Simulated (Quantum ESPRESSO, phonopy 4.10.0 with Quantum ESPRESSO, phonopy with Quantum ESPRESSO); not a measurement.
# MoS2, 1 layer: zone-centre modes from displaced atoms

Is this structure of MoS2, 1 layer stable at the zone centre?

Method: DFT PBEsol+D3, plane waves, GBRV ultrasoft pseudopotentials (first level), in Quantum ESPRESSO 7.5.

## (1) The structure

The cell holds 3 atoms: 1 Mo and 2 S. Cell: a = 3.160 Å, b = 3.160 Å, c = 18.140 Å, α = 90.0°, β = 90.0°, γ = 120.0°. Vacuum lies along c.

## (2) The level's own cell, Quantum ESPRESSO PBEsol+D3

A level has its own equilibrium cell, which is sought here; levels that aren't relaxed below take the first one's cell. Plane waves with GBRV ultrasoft potentials: the basis doesn't move with the atoms and converges with the cutoff.

File relax.py:

```python
import os
import numpy as np
from ase.io import read, write
from ase.calculators.espresso import Espresso, EspressoProfile
from ase.constraints import FixSymmetry
from ase.optimize import BFGS
from ase.filters import FrechetCellFilter

def calculator(label):
    return Espresso(profile=EspressoProfile(command='mpirun -n 4 pw.x -nk 4', pseudo_dir=os.path.abspath('pseudo')), directory=label,
                    pseudopotentials={'Mo': 'Mo.upf', 'S': 'S.upf'}, kpts=(9, 9, 1),
                    input_data=dict(ecutwfc=54.0, ecutrho=324.0, occupations='smearing', smearing='gaussian', degauss=0.002, conv_thr=1e-10,
                                    mixing_beta=0.7, electron_maxstep=200, tprnfor=True, tstress=True, vdw_corr='dft-d3', dftd3_version=3))

atoms = read('POSCAR')
atoms.set_constraint(FixSymmetry(atoms, symprec=1e-3))
atoms.calc = calculator('relax')
opt = BFGS(FrechetCellFilter(atoms, mask=[1, 1, 0, 0, 0, 1]), trajectory='relax.traj')
if not opt.run(fmax=0.002, steps=80):
    raise RuntimeError('relaxation not converged')
print('cell', atoms.cell.cellpar().round(4), 'volume per atom', round(atoms.get_volume() / len(atoms), 4))
```

File POSCAR:

```
Mo S 
 1.0000000000000000
     1.5800000000000001   -2.7366402759588260    0.0000000000000000
     1.5800000000000001    2.7366402759588260    0.0000000000000000
     0.0000000000000000    0.0000000000000000   18.1400000000000006
 Mo  S  
   1   2
Direct
  0.3333333333333332  0.6666666666666665  0.5000000000000000
  0.6666666666666665  0.3333333333333333  0.5865490628445424
  0.6666666666666665  0.3333333333333333  0.4134509371554576
```

The run is started by

```bash
$ python relax.py
```

Log:

```text
[clock times left out]
Step          Energy          fmax
BFGS:    0    -2552.449098        0.459174
BFGS:    1    -2552.458049        0.340392
BFGS:    2    -2552.466180        0.088467
BFGS:    3    -2552.466440        0.070969
BFGS:    4    -2552.467239        0.004657
BFGS:    5    -2552.467240        0.000447
cell [  3.1275   3.1275  18.14    90.      90.     120.    ] volume per atom 51.2216
```

The job ended after 2 min (4 MPI ranks of Arm Neoverse V1, shared host).

The steps of the relaxation:

```tsv
step	energy less that of the first step (eV)	largest force (eV/Å)	volume (Å³)
1	0.0000	0.4019	156.87
2	-0.0090	0.2516	156.19
3	-0.0171	0.0885	154.53
4	-0.0173	0.0710	154.45
5	-0.0181	0.0031	153.70
6	-0.0181	0.0004	153.66
```

```tsv
cell as run	before	after	change
a (Å)	3.160	3.128	-1.0 %
b (Å)	3.160	3.128	-1.0 %
```

Final coordinates:

```
Mo S
1.0
     1.56377   -2.70853    0.00000
     1.56377    2.70853    0.00000
     0.00000    0.00000   18.14000
Mo S
1 2
Cartesian
  1.5638 0.9028 9.0700
  1.5638 -0.9028 10.6300
  1.5638 -0.9028 7.5100
```

Numbers from this step:

- area per atom: 2.824 Å²

The cutoff is raised for this step, since the stress converges more slowly than the forces and a low one would shrink the cell.

## (3) Forces on displaced atoms, Quantum ESPRESSO PBEsol+D3 (own cell)

At the zone centre all cells move alike, so single atoms of the unit cell are moved, by 0.02 Å along the few directions that symmetry leaves unlike. In this tall cell the chosen directions point almost along c, so the in-plane shifts are only some thousandths of an Å and the in-plane and shear modes carry more noise.

File forces.py:

```python
import os
import numpy as np
from ase.io import read, write
from ase.calculators.espresso import Espresso, EspressoProfile
from glob import glob

def calculator(label):
    return Espresso(profile=EspressoProfile(command='mpirun -n 4 pw.x -nk 4', pseudo_dir=os.path.abspath('pseudo')), directory=label,
                    pseudopotentials={'Mo': 'Mo.upf', 'S': 'S.upf'}, kpts=(9, 9, 1),
                    input_data=dict(ecutwfc=40.0, ecutrho=240.0, occupations='smearing', smearing='gaussian', degauss=0.002, conv_thr=1e-10,
                                    mixing_beta=0.7, electron_maxstep=200, tprnfor=True, tstress=False, vdw_corr='dft-d3', dftd3_version=3))

forces = []
for name in sorted(glob('POSCAR-*')):
    atoms = read(name, format='vasp')
    atoms.calc = calculator(name.replace('POSCAR', 'disp'))
    forces.append(atoms.get_forces())
    print(name, 'energy', round(atoms.get_potential_energy(), 6), 'eV  largest force', round(float(abs(forces[-1]).max()), 5), 'eV/A', flush=True)
np.save('forces.npy', np.array(forces))
```

File POSCAR:

```
Mo S 
 1.0000000000000000
     1.5637713164492768   -2.7085313715090171    0.0000000000000000
     1.5637713164492772    2.7085313715090167    0.0000000000000000
     0.0000000000000000    0.0000000000000000   18.1400000000000006
 Mo  S  
   1   2
Direct
  0.3333333333333333  0.6666666666666666  0.5000000000000000
  0.6666666666666666  0.3333333333333333  0.5859987000000000
  0.6666666666666666  0.3333333333333333  0.4140013000000000
```

File displace.py:

```python
import phonopy
from phonopy.interface.calculator import read_crystal_structure, write_supercells_with_displacements

cell, info = read_crystal_structure('POSCAR', interface_mode='vasp')
ph = phonopy.Phonopy(cell, supercell_matrix=[1, 1, 1], primitive_matrix='P')
ph.generate_displacements(distance=0.02)
write_supercells_with_displacements('vasp', ph.supercell, ph.supercells_with_displacements)
ph.save('phonopy_disp.yaml')
print(len(ph.supercells_with_displacements), 'displaced supercells of', len(ph.supercell), 'atoms')
```

The run is started by

```bash
$ python displace.py
$ python forces.py
```

Log:

```text
POSCAR-001 energy -2552.447456 eV  largest force 0.63231 eV/A
POSCAR-002 energy -2552.450326 eV  largest force 0.3442 eV/A
POSCAR-003 energy -2552.45028 eV  largest force 0.35741 eV/A
```

Run time: 69 s. Hardware: 4 MPI ranks; 4.6 min of CPU time.

The largest force components lie between 0.34 and 0.63 eV/Å. The forces are taken at 40 Ry, well under the cutoff of the relaxation, so they carry a larger basis error.

## (4) From forces to phonons, Quantum ESPRESSO PBEsol+D3 (own cell)

Forces over shifts give the constants, symmetry fills in the rest, and the drift of the forces is removed so that the acoustic modes vanish at Γ.

File phonons.py:

```python
import numpy as np
import phonopy

ph = phonopy.load('phonopy_disp.yaml', produce_fc=False, is_nac=False)
f = np.load('forces.npy')
ph.forces = f - f.mean(axis=1, keepdims=True)
ph.produce_force_constants()
ph.symmetrize_force_constants()
ph.run_qpoints([[0, 0, 0]])
print('THz', np.round(ph.qpoints.frequencies[0], 3))
ph.set_irreps([0, 0, 0], degeneracy_tolerance=0.05)
ph.show_irreps()
```

The run is started by

```bash
$ python phonons.py
```

Log:

```text
THz [ 0.     0.     0.     8.638  8.638 11.68  11.68  12.223 14.276]

-------------------------------
  Irreducible representations
-------------------------------
q-point: [0. 0. 0.]
Point group: -6m2
Point group at q-point: -6m2

Original rotation matrices:

     1         2         3         4         5         6
 --------  --------  --------  --------  --------  --------
  1  0  0  -1  1  0   0 -1  0   1  0  0  -1  1  0   0 -1  0
  0  1  0  -1  0  0   1 -1  0   0  1  0  -1  0  0   1 -1  0
  0  0  1   0  0 -1   0  0  1   0  0 -1   0  0  1   0  0 -1

     7         8         9        10        11        12
 --------  --------  --------  --------  --------  --------
  0 -1  0   1  0  0  -1  1  0   0 -1  0   1  0  0  -1  1  0
 -1  0  0   1 -1  0   0  1  0  -1  0  0   1 -1  0   0  1  0
  0  0 -1   0  0  1   0  0 -1   0  0  1   0  0 -1   0  0  1

Transformation matrix:

 1.000  0.000  0.000
 0.000  1.000  0.000
 0.000  0.000  1.000

Rotation matrices after transformation matrix:

     E        S3        C3        sgh       C3        S3
 --------  --------  --------  --------  --------  --------
  1  0  0  -1  1  0   0 -1  0   1  0  0  -1  1  0   0 -1  0
  0  1  0  -1  0  0   1 -1  0   0  1  0  -1  0  0   1 -1  0
  0  0  1   0  0 -1   0  0  1   0  0 -1   0  0  1   0  0 -1

    C'2       sgv       C'2       sgv       C'2       sgv
 --------  --------  --------  --------  --------  --------
  0 -1  0   1  0  0  -1  1  0   0 -1  0   1  0  0  -1  1  0
 -1  0  0   1 -1  0   0  1  0  -1  0  0   1 -1  0   0  1  0
  0  0 -1   0  0  1   0  0 -1   0  0  1   0  0 -1   0  0  1

Character table:

  1 (   0.000): Not found. Try adjusting tolerance value in IRREPS.
    ( 3,   0.0) ( 2, 180.0) ( 0,   0.0) ( 1,   0.0) ( 0,   0.0) ( 2, 180.0)
    ( 1, 180.0) ( 1,   0.0) ( 1, 180.0) ( 1,   0.0) ( 1, 180.0) ( 1,   0.0)

  4 (   8.638): E''
    ( 2,   0.0) ( 1,   0.0) ( 1, 180.0) ( 2, 180.0) ( 1, 180.0) ( 1,   0.0)
    ( 0,   0.0) ( 0,   0.0) ( 0,   0.0) ( 0,   0.0) ( 0,   0.0) ( 0,   0.0)

  6 (  11.680): E'
    ( 2,   0.0) ( 1, 180.0) ( 1, 180.0) ( 2,   0.0) ( 1, 180.0) ( 1, 180.0)
    ( 0,   0.0) ( 0,   0.0) ( 0,   0.0) ( 0,   0.0) ( 0,   0.0) ( 0,   0.0)

  8 (  12.223): A1'
    ( 1,   0.0) ( 1,   0.0) ( 1,   0.0) ( 1,   0.0) ( 1,   0.0) ( 1,   0.0)
    ( 1,   0.0) ( 1,   0.0) ( 1,   0.0) ( 1,   0.0) ( 1,   0.0) ( 1,   0.0)

  9 (  14.276): A2''
    ( 1,   0.0) ( 1, 180.0) ( 1,   0.0) ( 1, 180.0) ( 1,   0.0) ( 1, 180.0)
    ( 1, 180.0) ( 1,   0.0) ( 1, 180.0) ( 1,   0.0) ( 1, 180.0) ( 1,   0.0)
```

Numbers from this step:

```
highest optical zone-centre mode (no LO-TO term) : 476.2 cm⁻¹
lowest optical zone-centre mode                  : 288.1 cm⁻¹
```

No LO-TO term; unit eigenvectors of the mass-weighted matrix. The modes at Γ (shares of kinetic energy by element, %):

```tsv
mode	frequency (cm⁻¹)	Mo %	S %
1	0.0	60	40
2	0.0	60	40
3	0.0	60	40
4	288.1	0	100
5	288.1	0	100
6	389.6	40	60
7	389.6	40	60
8	407.7	0	100
9	476.2	40	60
```

Displacements in mode 5 (288.1 cm⁻¹), the largest set to 1:
```
Mo1  0.00  0.00  0.00
S2  -1.00  0.12  0.00
S3   1.00 -0.12  0.00
```

Displacements in mode 8 (407.7 cm⁻¹), the largest set to 1:
```
Mo1  0.00  0.00  0.00
S2   0.00  0.00 -1.00
S3   0.00  0.00  1.00
```

The lowest optical mode at Γ lies at 288 cm⁻¹.

## (5) The level's own cell, Quantum ESPRESSO LDA

A level has its own equilibrium cell, which is sought here; levels that aren't relaxed below take the first one's cell. Plane waves with JTH PAW potentials: the basis doesn't move with the atoms and converges with the cutoff.

The potential files change with the level, under the same file names as before.

This step: DFT LDA, scalar-relativistic, plane waves, JTH PAW pseudopotentials (Quantum ESPRESSO 7.5).

relax.py: that of step 2 with these lines changed.

```diff
@@ -11,4 +11,4 @@
                     pseudopotentials={'Mo': 'Mo.upf', 'S': 'S.upf'}, kpts=(9, 9, 1),
-                    input_data=dict(ecutwfc=54.0, ecutrho=324.0, occupations='smearing', smearing='gaussian', degauss=0.002, conv_thr=1e-10,
-                                    mixing_beta=0.7, electron_maxstep=200, tprnfor=True, tstress=True, vdw_corr='dft-d3', dftd3_version=3))
+                    input_data=dict(ecutwfc=54.0, ecutrho=270.0, occupations='smearing', smearing='gaussian', degauss=0.002, conv_thr=1e-10,
+                                    mixing_beta=0.7, electron_maxstep=200, tprnfor=True, tstress=True))
```

POSCAR is that of step 3.

The run is started by

```bash
$ python relax.py
```

Log:

```text
[clock times left out]
Step          Energy          fmax
BFGS:    0    -6576.056459        0.194950
BFGS:    1    -6576.057832        0.126146
BFGS:    2    -6576.058829        0.008006
BFGS:    3    -6576.058831        0.006276
BFGS:    4    -6576.058831        0.004589
BFGS:    5    -6576.058834        0.001802
cell [  3.1204   3.1204  18.14    90.      90.     120.    ] volume per atom 50.9892
```

Elapsed: 73 s, on 4 MPI ranks; 4.8 min of CPU time.

Step by step:

```tsv
step	energy less that of the first step (eV)	largest force (eV/Å)	volume (Å³)
1	0.0000	0.1950	153.66
2	-0.0014	0.1261	153.45
3	-0.0024	0.0080	153.04
4	-0.0024	0.0049	153.03
5	-0.0024	0.0006	153.00
6	-0.0024	0.0018	152.97
```

```tsv
cell as run	before	after	change
a (Å)	3.128	3.120	-0.2 %
b (Å)	3.128	3.120	-0.2 %
```

The relaxed structure:

```cif
data_structure
_symmetry_space_group_name_H-M 'P 1'
_symmetry_Int_Tables_number 1
_cell_length_a 3.1204
_cell_length_b 3.1204
_cell_length_c 18.1400
_cell_angle_alpha 90.000
_cell_angle_beta 90.000
_cell_angle_gamma 120.000
_cell_volume 152.97
loop_
_atom_site_label
_atom_site_type_symbol
_atom_site_fract_x
_atom_site_fract_y
_atom_site_fract_z
_atom_site_occupancy
Mo1 Mo 0.33333 0.66667 0.50000 1
S2 S 0.66667 0.33333 0.58559 1
S3 S 0.66667 0.33333 0.41441 1
```

Numbers from this step:

```
area per atom : 2.811 Å²
```

The cutoff is raised for this step, since the stress converges more slowly than the forces and a low one would shrink the cell.

## (6) Displaced cells, Quantum ESPRESSO LDA (own cell)

In this tall cell the chosen directions point almost along c, so the in-plane shifts are only some thousandths of an Å and the in-plane and shear modes carry more noise.

forces.py: that of step 3 with these lines changed.

```diff
@@ -9,4 +9,4 @@
                     pseudopotentials={'Mo': 'Mo.upf', 'S': 'S.upf'}, kpts=(9, 9, 1),
-                    input_data=dict(ecutwfc=40.0, ecutrho=240.0, occupations='smearing', smearing='gaussian', degauss=0.002, conv_thr=1e-10,
-                                    mixing_beta=0.7, electron_maxstep=200, tprnfor=True, tstress=False, vdw_corr='dft-d3', dftd3_version=3))
+                    input_data=dict(ecutwfc=40.0, ecutrho=200.0, occupations='smearing', smearing='gaussian', degauss=0.002, conv_thr=1e-10,
+                                    mixing_beta=0.7, electron_maxstep=200, tprnfor=True, tstress=False))
```

File POSCAR:

```
Mo S 
 1.0000000000000000
     1.5602200256963845   -2.7023803554925574    0.0000000000000000
     1.5602200256963845    2.7023803554925574    0.0000000000000000
     0.0000000000000000    0.0000000000000000   18.1400000000000006
 Mo  S  
   1   2
Direct
  0.3333333333333333  0.6666666666666666  0.5000000000000000
  0.6666666666666666  0.3333333333333333  0.5855945000000000
  0.6666666666666666  0.3333333333333333  0.4144055000000000
```

displace.py is that of step 3.

The run is started by

```bash
$ python displace.py
$ python forces.py
```

Log:

```text
POSCAR-001 energy -6576.041518 eV  largest force 0.63718 eV/A
POSCAR-002 energy -6576.044477 eV  largest force 0.34435 eV/A
POSCAR-003 energy -6576.044225 eV  largest force 0.36821 eV/A
```

Wall time 60 s (4 MPI ranks); 4 min of CPU time.

The largest force components lie between 0.34 and 0.64 eV/Å. The forces are taken at 40 Ry, well under the cutoff of the relaxation, so they carry a larger basis error.

## (7) From forces to phonons, Quantum ESPRESSO LDA (own cell)

phonons.py is that of step 4.

The run is started by

```bash
$ python phonons.py
```

Log:

```text
THz [-0.    -0.     0.     8.703  8.703 11.777 11.777 12.345 14.335]

-------------------------------
  Irreducible representations
-------------------------------
q-point: [0. 0. 0.]
Point group: -6m2
Point group at q-point: -6m2

Original rotation matrices:

     1         2         3         4         5         6
 --------  --------  --------  --------  --------  --------
  1  0  0  -1  1  0   0 -1  0   1  0  0  -1  1  0   0 -1  0
  0  1  0  -1  0  0   1 -1  0   0  1  0  -1  0  0   1 -1  0
  0  0  1   0  0 -1   0  0  1   0  0 -1   0  0  1   0  0 -1

     7         8         9        10        11        12
 --------  --------  --------  --------  --------  --------
  0 -1  0   1  0  0  -1  1  0   0 -1  0   1  0  0  -1  1  0
 -1  0  0   1 -1  0   0  1  0  -1  0  0   1 -1  0   0  1  0
  0  0 -1   0  0  1   0  0 -1   0  0  1   0  0 -1   0  0  1

Transformation matrix:

 1.000 -0.000  0.000
-0.000  1.000  0.000
 0.000  0.000  1.000

Rotation matrices after transformation matrix:

     E        S3        C3        sgh       C3        S3
 --------  --------  --------  --------  --------  --------
  1  0  0  -1  1  0   0 -1  0   1  0  0  -1  1  0   0 -1  0
  0  1  0  -1  0  0   1 -1  0   0  1  0  -1  0  0   1 -1  0
  0  0  1   0  0 -1   0  0  1   0  0 -1   0  0  1   0  0 -1

    C'2       sgv       C'2       sgv       C'2       sgv
 --------  --------  --------  --------  --------  --------
  0 -1  0   1  0  0  -1  1  0   0 -1  0   1  0  0  -1  1  0
 -1  0  0   1 -1  0   0  1  0  -1  0  0   1 -1  0   0  1  0
  0  0 -1   0  0  1   0  0 -1   0  0  1   0  0 -1   0  0  1

Character table:

  1 (  -0.000): Not found. Try adjusting tolerance value in IRREPS.
    ( 3,   0.0) ( 2, 180.0) ( 0,   0.0) ( 1,   0.0) ( 0,   0.0) ( 2, 180.0)
    ( 1, 180.0) ( 1,   0.0) ( 1, 180.0) ( 1,   0.0) ( 1, 180.0) ( 1,   0.0)

  4 (   8.703): E''
    ( 2,   0.0) ( 1,   0.0) ( 1, 180.0) ( 2, 180.0) ( 1, 180.0) ( 1,   0.0)
    ( 0,   0.0) ( 0,   0.0) ( 0,   0.0) ( 0,   0.0) ( 0,   0.0) ( 0,   0.0)

  6 (  11.777): E'
    ( 2,   0.0) ( 1, 180.0) ( 1, 180.0) ( 2,   0.0) ( 1, 180.0) ( 1, 180.0)
    ( 0,   0.0) ( 0,   0.0) ( 0,   0.0) ( 0,   0.0) ( 0,   0.0) ( 0,   0.0)

  8 (  12.345): A1'
    ( 1,   0.0) ( 1,   0.0) ( 1,   0.0) ( 1,   0.0) ( 1,   0.0) ( 1,   0.0)
    ( 1,   0.0) ( 1,   0.0) ( 1,   0.0) ( 1,   0.0) ( 1,   0.0) ( 1,   0.0)

  9 (  14.335): A2''
    ( 1,   0.0) ( 1, 180.0) ( 1,   0.0) ( 1, 180.0) ( 1,   0.0) ( 1, 180.0)
    ( 1, 180.0) ( 1,   0.0) ( 1, 180.0) ( 1,   0.0) ( 1, 180.0) ( 1,   0.0)
```

Worked out from the results:

| Item | Value |
| --- | --- |
| highest optical zone-centre mode (no LO-TO term) | 478.2 cm⁻¹ |
| lowest optical zone-centre mode | 290.3 cm⁻¹ |

No LO-TO term; unit eigenvectors of the mass-weighted matrix. Modes at Γ, with each element's share of the kinetic energy:

```tsv
mode	frequency (cm⁻¹)	Mo %	S %
1	0.0	60	40
2	0.0	60	40
3	0.0	60	40
4	290.3	0	100
5	290.3	0	100
6	392.9	40	60
7	392.9	40	60
8	411.8	0	100
9	478.2	40	60
```

The highest optical mode goes from 476.2 cm⁻¹ in the first level to 478.2 cm⁻¹, in a cell 0.5 % smaller.

## (8) Side by side: Quantum ESPRESSO PBEsol+D3 GBRV ultrasoft 40 (own cell) and Quantum ESPRESSO LDA JTH PAW 40 (own cell)

Modes are matched by rank at each shared wavevector, so modes of unlike symmetry can be paired where their order differs.

Worked out from the results:

```
root-mean-square difference : 2.91 cm⁻¹
largest difference          : 4.07 cm⁻¹
```

Mode numbers are those of the first run; the acoustic modes at Γ are left out. Frequencies side by side, by row:

```tsv
q (reciprocal lattice)	mode	Quantum ESPRESSO PBEsol+D3 GBRV ultrasoft 40 (own cell) (cm⁻¹)	Quantum ESPRESSO LDA JTH PAW 40 (own cell) (cm⁻¹)
0 0 0	4	288.1	290.3
0 0 0	5	288.1	290.3
0 0 0	6	389.6	392.9
0 0 0	7	389.6	392.9
0 0 0	8	407.7	411.8
0 0 0	9	476.2	478.2
```

The largest difference on the solved modes is 4.1 cm⁻¹, 0.85 % of the first level's highest frequency, between 408 and 412 cm⁻¹ as paired by rank.

## (9) All levels side by side

Results and cost are set side by side.

Optical modes at the zone centre, no LO-TO term; the CPU times of displaced-cell rows hold their relaxation where they had one. Levels:

```tsv
level	volume (Å³/atom)	highest (cm⁻¹)	median (cm⁻¹)	lowest optical (cm⁻¹)	imaginary modes	CPU time (s)
Quantum ESPRESSO PBEsol+D3 GBRV ultrasoft 40 (own cell)	51.22	476.2	389.6	288.1	0	743.4
Quantum ESPRESSO LDA JTH PAW 40 (own cell)	50.99	478.2	392.9	290.3	0	525.6
```

The highest mode spans 476.2 to 478.2 cm⁻¹ over the rows.

## (10) Outcome

```
space group after relaxation                                                             : P-6m2
highest and lowest optical mode, Quantum ESPRESSO PBEsol+D3 GBRV ultrasoft 40 (own cell) : 476 and 288 cm⁻¹
highest and lowest optical mode, Quantum ESPRESSO LDA JTH PAW 40 (own cell)              : 478 and 290 cm⁻¹
highest optical zone-centre mode (no LO-TO term) (first level)                           : 476.2 cm⁻¹
```

With Quantum ESPRESSO PBEsol+D3 the optical modes of MoS2 at the zone centre run from 288 to 476 cm⁻¹, so it is stable at Γ. Each in its own relaxed cell, Quantum ESPRESSO LDA JTH PAW 40 misses Quantum ESPRESSO PBEsol+D3 GBRV ultrasoft 40 by 0.61 % of its highest frequency (root mean square). Where modes are paired by rank, a crossing of modes can hide larger changes than these shares show. No row of the table has an imaginary mode at the zone centre; other wavevectors were not solved. These are harmonic frequencies at zero temperature: anharmonic shifts and linewidths and thermal expansion are left out. The sheet is repeated along c with vacuum between and no cut of the Coulomb interaction. The cell holds a single layer. Volumes include the vacuum, so their changes are changes of area.

[Host names and launcher messages were left out of these logs when they were recorded.]

[Logs are printed without paths, hosts, clocks, repeated set-up lines and the standing remarks that a program may print on its own settings, such as how far it seeks lower states.]

[Hosts, paths, dates, database ids (printed as entryN), source tags and the programs' standing remarks are cut or masked in the printed files.]
